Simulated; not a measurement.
# Ir/BeO/Ir: current against voltage, part 4 of 5

What current flows through Ir/BeO/Ir, and is the curve linear and symmetric? Both electrodes are Ir fcc(111); the barrier is BeO wurtzite(0001) (whole bilayers). In the first transport cell, after relaxation, the nearest pair of electrode and barrier is Ir–O at 2.16 Å, along the normal, at the lower face and Ir–Be at 2.50 Å, along the normal, at the upper one. All share a net of side 2.737 Å, which strains the lower electrode by +0.0 % and the barrier by +1.0 %, against typed lattice constants near PBE's. The first steps treat the bulk electrodes alone.

PBE DFT, plane waves, PAW files (the session's first sound run).

So far. Step 3 (Relaxing the interfaces): The largest force component on a free atom ends at 0.0055 eV/Å. The work functions of the outer faces are 5.53 and 5.49 eV. Step 4 (Current under bias): All 5 points reached self-consistency. On every other mesh point the currents change by up to 27 %. The leads' potential repeats within 37 meV.

## (5) T(E) of the junction

This step: PBE DFT, plane waves, PAW files; ballistic transmission by layer matching between semi-infinite leads.

System of this step: Ir/BeO/Ir. The cell holds 28 atoms: 16 Ir, 6 O and 6 Be. Its edges and angles: a = 2.737 Å, b = 2.737 Å, c = 61.355 Å, α = 90.0°, β = 90.0°, γ = 120.0°. Regions: left electrode, 8 atoms (8 Ir); barrier, 12 atoms (6 O and 6 Be); right electrode, 8 atoms (8 Ir). Vacuum lies along c.

The relaxed core is set between ideal electrode layers (this cell holds 12 atomic planes between the electrodes; where that differs from the relaxed slab, whole periods were copied in or cut out without a new relaxation), which the solver continues as semi-infinite leads. A wide energy window on a coarse mesh (18×18) shows where the Fermi level lies against the barrier's bands; the projected density of states shows how far the metals' states reach in.

input.yaml

```yaml
crystal:
  lattice:
    - [2.737, 0.0, 0.0]
    - [-1.3685, 2.3703115302, 0.0]
    - [0.0, 0.0, 61.3549311821]
  atoms:
    - { symbol: Ir, position: [0.66666667, 0.33333333, 0.1140902592] }
    - { symbol: Ir, position: [0.0, 0.0, 0.1505363199] }
    - { symbol: Ir, position: [0.33333333, 0.66666667, 0.1869823806] }
    - { symbol: Ir, position: [0.66666667, 0.33333333, 0.2234284413] }
    - { symbol: Ir, position: [0.0, 0.0, 0.259874502] }
    - { symbol: Ir, position: [0.33333333, 0.66666667, 0.2963205627] }
    - { symbol: Ir, position: [0.66666667, 0.33333333, 0.3327666235] }
    - { symbol: Ir, position: [0.0, 0.0, 0.3682094712] }
    - { symbol: O, position: [0.0, 0.0, 0.4034581796] }
    - { symbol: Be, position: [0.33333333, 0.66666667, 0.4112114609] }
    - { symbol: O, position: [0.33333333, 0.66666667, 0.438660081] }
    - { symbol: Be, position: [0.0, 0.0, 0.4471513698] }
    - { symbol: O, position: [0.0, 0.0, 0.4744309956] }
    - { symbol: Be, position: [0.33333333, 0.66666667, 0.4829100796] }
    - { symbol: O, position: [0.33333333, 0.66666667, 0.5102652944] }
    - { symbol: Be, position: [0.0, 0.0, 0.5187565832] }
    - { symbol: O, position: [0.0, 0.0, 0.546036209] }
    - { symbol: Be, position: [0.33333333, 0.66666667, 0.5545152929] }
    - { symbol: O, position: [0.33333333, 0.66666667, 0.5818705077] }
    - { symbol: Be, position: [0.0, 0.0, 0.5903193761] }
    - { symbol: Ir, position: [0.0, 0.0, 0.6310914273] }
    - { symbol: Ir, position: [0.33333333, 0.66666667, 0.6672333765] }
    - { symbol: Ir, position: [0.66666667, 0.33333333, 0.7036794373] }
    - { symbol: Ir, position: [0.0, 0.0, 0.740125498] }
    - { symbol: Ir, position: [0.33333333, 0.66666667, 0.7765715587] }
    - { symbol: Ir, position: [0.66666667, 0.33333333, 0.8130176194] }
    - { symbol: Ir, position: [0.0, 0.0, 0.8494636801] }
    - { symbol: Ir, position: [0.33333333, 0.66666667, 0.8859097408] }
kpoints:
  mp_grid: { grid: [12, 12, 1] }
scf:
  occupations: { method: fermi_dirac, width: 0.1 }
  max_iter: 150
hamiltonian:
  xc: pbe
output:
  transmission:
    kmesh: [18, 18]
    e_range: [-3, 3]
    de: 0.1
    leads: [[3, 4], [24, 25]]
  dos: { projected: true, e_range: [-6, 5], de: 0.05 }
  write_potential: true
  write_density: true
  volumetric_format: npy
```

On the command line:

```console
> dft run input.yaml --threads 4 --pin off --max-ram 16384MiB --backend cpu --events-out ev --progress --plain --runs-dir out
```

Numbers of over 12 decimals in the logs are rounded to 6 here.

Log:

```text
[...]
Crystal: 28 atoms, lattice volume = 398.043 Å³
Basis set: ecut = 420 eV, 7819 PW (Γ)
Bands: 192, of which v1, the nominal top of the filled ones, is band 160 counted from 1 (159 counted from 0)
Symmetry: 6 space group operations
[...]
k-points: 19 of 144 (time reversal used)
[...]
SCF iter   1: F=—  HF=-194942.404692 eV  |F-HF|=—  |Δ(HF+E_count)|=         —  Δρ=4.30e-2  dr2=1.70e3  ethr=1.77e-3  ⟨swp⟩=7.1  Hψ=15297  notcnv=0  defer=108
[...]
SCF iter  10: F=-194940.436232 eV  HF=-194940.436232 eV  |F-HF|=1.78e-8  |Δ(HF+E_count)|=   1.69e-8  Δρ=1.82e-6  dr2=3.06e-8  ethr=3.13e-11  ⟨swp⟩=12.7  Hψ=12255  notcnv=0
SCF 1 converged in 10 iterations: F = -194940.436232 eV  dr2 = 3.06e-8
[...]
transmission: 224 of 2220 steps passed
transmission: 444 of 2220 steps passed
[...]
transmission: 2220 of 2220 steps passed
[...]
SCF converged after 10 iterations
Free energy (F): -194940.436232 eV
[...]
Internal energy: -194939.926234 eV  (E = F + TS)
E sigma→0 (E₀):  -194940.181233 eV
Entropy (-TS):   -0.509997 eV (-18.214 meV/atom)
Fermi energy:    15.253044 eV
[...]
--- Band table (eV; the first three rows and the last of 19) ---
  k-point 0: bands = [... 156 lower, 14.0692, 14.0692, 14.1076, 14.1076, 14.1854, 14.1854, 14.3468, 14.3468, ... 28 higher]
  k-point 1: bands = [... 156 lower, 13.9471, 13.9921, 14.0153, 14.1420, 14.2066, 14.2173, 14.2758, 14.2900, ... 28 higher]
  k-point 2: bands = [... 156 lower, 13.5247, 13.7339, 13.8306, 13.8951, 13.8969, 14.2026, 14.2139, 14.2805, ... 28 higher]
  k-point 18: bands = [... 156 lower, 15.4995, 15.5078, 15.5248, 15.5252, 15.5957, 15.7730, 15.7871, 15.7901, ... 28 higher]
--- Transmission ---
  basis      : 55 plane waves across, 60 finite elements along
  points     : 37, standing for a mesh of 18 x 18
  energies   : 61 from -3.000000 to 3.000000 eV about the Fermi level, 0.100000 eV apart; the leads are filled to 0.000000 eV, and channels, transmission and decay are at 0.000000 eV
  crystal 0  : Ir1, at the sites [3, 4], period 2.2361 Å, over 15.65 Å; its Hamiltonian steps by up to 9.9 meV
    offset         : up to 0.0000 Å between an atom of the period and one for which it stands
    channels       : 1.524691e0 a spin
    conductance    : none, the energies end too early or step too widely for 300 K: set another output.transmission.e_range or a lower de, or, where they end at an eighth of basis.ecutwfc, a higher one
    slowest decay  : 0.0272 /Å at (0.3889, 0.2222)
[...]
channels       : 1.524691e0 a spin
[...]
slowest decay  : 0.0544 /Å at (0.3889, 0.2222)
  junction   : crystal 0 to crystal 1, 14.13 to 45.83 Å
    transmission   : 3.479855e-7 a spin
[...]
```

Elapsed: 2.5 min, on 4 threads of Arm Neoverse V1, shared host; peak memory 2.6 GiB; 9.7 min of CPU time.

Numbers from this step:

```yaml
free_energy: -194940.4362 eV
fermi_energy: 15.25 eV
level_to_which_the_leads_are_filled: 0 eV from the Fermi level
transmission_at_the_fermi_level_a_spin_zone_mean: 3.48e-7
channels_of_the_lower_lead: 1.525
channels_of_the_upper_lead: 1.525
potential_step_in_the_lower_lead: 9.9 meV
potential_step_in_the_upper_lead: 5.6 meV
```

One spin. The transmission, zone mean by energy, zero at the Fermi level:

| energy (eV) | transmission, zone mean |
| --- | --- |
| -3.00 | 0.00784 |
| -2.70 | 0.00137 |
| -2.40 | 2.4e-4 |
| -2.10 | 6.4e-5 |
| -1.90 | 3.6e-5 |
| -1.60 | 1.4e-5 |
| -1.30 | 3.5e-6 |
| -1.00 | 1.6e-6 |
| -0.70 | 3.9e-7 |
| -0.40 | 3.0e-7 |
| -0.10 | 3.6e-7 |
| 0.00 | 3.5e-7 |
| 0.10 | 3.6e-7 |
| 0.40 | 3.3e-7 |
| 0.70 | 3.7e-7 |
| 1.00 | 4.7e-7 |
| 1.30 | 5.2e-7 |
| 1.60 | 2.8e-7 |
| 1.90 | 3.3e-7 |
| 2.10 | 3.3e-7 |
| 2.40 | 3.0e-7 |
| 2.70 | 4.9e-7 |
| 3.00 | 6.0e-7 |

One spin. Table of open channels, zone mean by energy, zero at the Fermi level:

| energy (eV) | lower lead | upper lead |
| --- | --- | --- |
| -3.00 | 1.62 | 1.62 |
| -2.80 | 1.59 | 1.60 |
| -2.60 | 1.59 | 1.59 |
| -2.40 | 1.48 | 1.48 |
| -2.20 | 1.57 | 1.53 |
| -2.00 | 1.62 | 1.62 |
| -1.80 | 1.75 | 1.73 |
| -1.60 | 1.81 | 1.83 |
| -1.30 | 1.73 | 1.70 |
| -1.10 | 1.48 | 1.48 |
| -0.90 | 1.46 | 1.46 |
| -0.70 | 1.5 | 1.46 |
| -0.50 | 1.65 | 1.69 |
| -0.30 | 1.47 | 1.47 |
| -0.10 | 1.41 | 1.41 |
| 0.00 | 1.52 | 1.52 |
| 0.10 | 1.69 | 1.69 |
| 0.30 | 1.71 | 1.71 |
| 0.50 | 1.99 | 1.91 |
| 0.70 | 2.02 | 2.01 |
| 0.90 | 1.71 | 1.74 |
| 1.10 | 1.12 | 1.14 |
| 1.30 | 1.03 | 1.08 |
| 1.60 | 0.731 | 0.731 |
| 1.80 | 0.815 | 0.815 |
| 2.00 | 0.759 | 0.759 |
| 2.20 | 0.741 | 0.741 |
| 2.40 | 0.741 | 0.741 |
| 2.60 | 0.815 | 0.815 |
| 2.80 | 0.833 | 0.833 |
| 3.00 | 0.833 | 0.833 |

Transmission over k1 and k2. At 0.0000 eV from the Fermi level.

Ten even steps from '0' (0.00 × 1e-6) to '9' (2.56 × 1e-6):
```
870200020780000000
000110011000000000
021000000012000000
001000000001000000
000000000000000000
000000011000000000
021000169610001200
801000197791000108
070000067076000007
880100019779100010
000210001696100012
000000000011000000
000000000000000000
000000010000000010
000000021000000012
000000000011001100
800000008702000207
080000008080000008
```
Columns: k1 (b1) from -0.5 to 0.444; rows upwards: k2 (b2) from -0.5 to 0.444.

Open channels of the lower lead over k1 and k2. At 0.0000 eV from the Fermi level.

Ten even steps from '_' (0.00) to '@' (3.00):
```
****--**------**--****--------------
------@@**----**@@--------__----__--
--**@@****------****@@**------__----
----********************------------
--------**************----------__--
--------****************------------
--****--******************--****----
**--@@************************@@--**
****--**************************--**
****--@@************************@@--
------****--******************--****
--------------****************------
----__----------**************------
--------------********************--
------__------**@@****------****@@**
----__----__--------@@**----**@@----
**--------------****--**------**--**
****------------******------------**
```
Columns: k1 (b1) from -0.5 to 0.444; rows upwards: k2 (b2) from -0.5 to 0.444.

Projected DOS an atom over height of the atomic layer and energy from the Fermi level. Layers: Ir Ir Ir Ir Ir Ir Ir Ir O Be O Be O Be O Be O Be O Be Ir Ir Ir Ir Ir Ir Ir Ir; projections on atoms miss part of the total, and the computed bands can run out at the top of the range; a column is the mean of 2 neighbouring layers, the last of those left over.

Ten even steps from '0' (0.00 states/eV) to '9' (1.77 states/eV), each cell a mean:
```
00010000000000
00010000001110
11110000001111
11110000001111
11110000001111
11110000001111
11110000001111
34450000003443
78870000007887
75560000006557
64550000005446
75550000008557
65560000006556
66650000006666
64550000006546
95570000009559
99991211109999
78872333227887
57763555545775
56653333445665
45553333345555
65552222236556
```
Columns: height of the atomic layer (Å) from 8.12 to 53.2 (not evenly spaced); rows upwards: energy from the Fermi level (eV) from -6 to 5.

At the Fermi level the transmission is 3.5e-7, as a zone mean for one spin on this coarse mesh. At the Fermi level the layers of this cell's barrier hold from 5.9e-6 to 0.058 states an eV and atom. In the worse lead the potential repeats within 9.9 meV, which the program lets pass.

[end of part 4 of 5]

[Logs are printed without paths, hosts, clocks, repeated set-up lines and the standing remarks that a program may print on its own settings, such as how far it seeks lower states.]

[Hosts, paths, dates, database ids (printed as entryN), source tags and the programs' standing remarks are cut or masked in the printed files.]
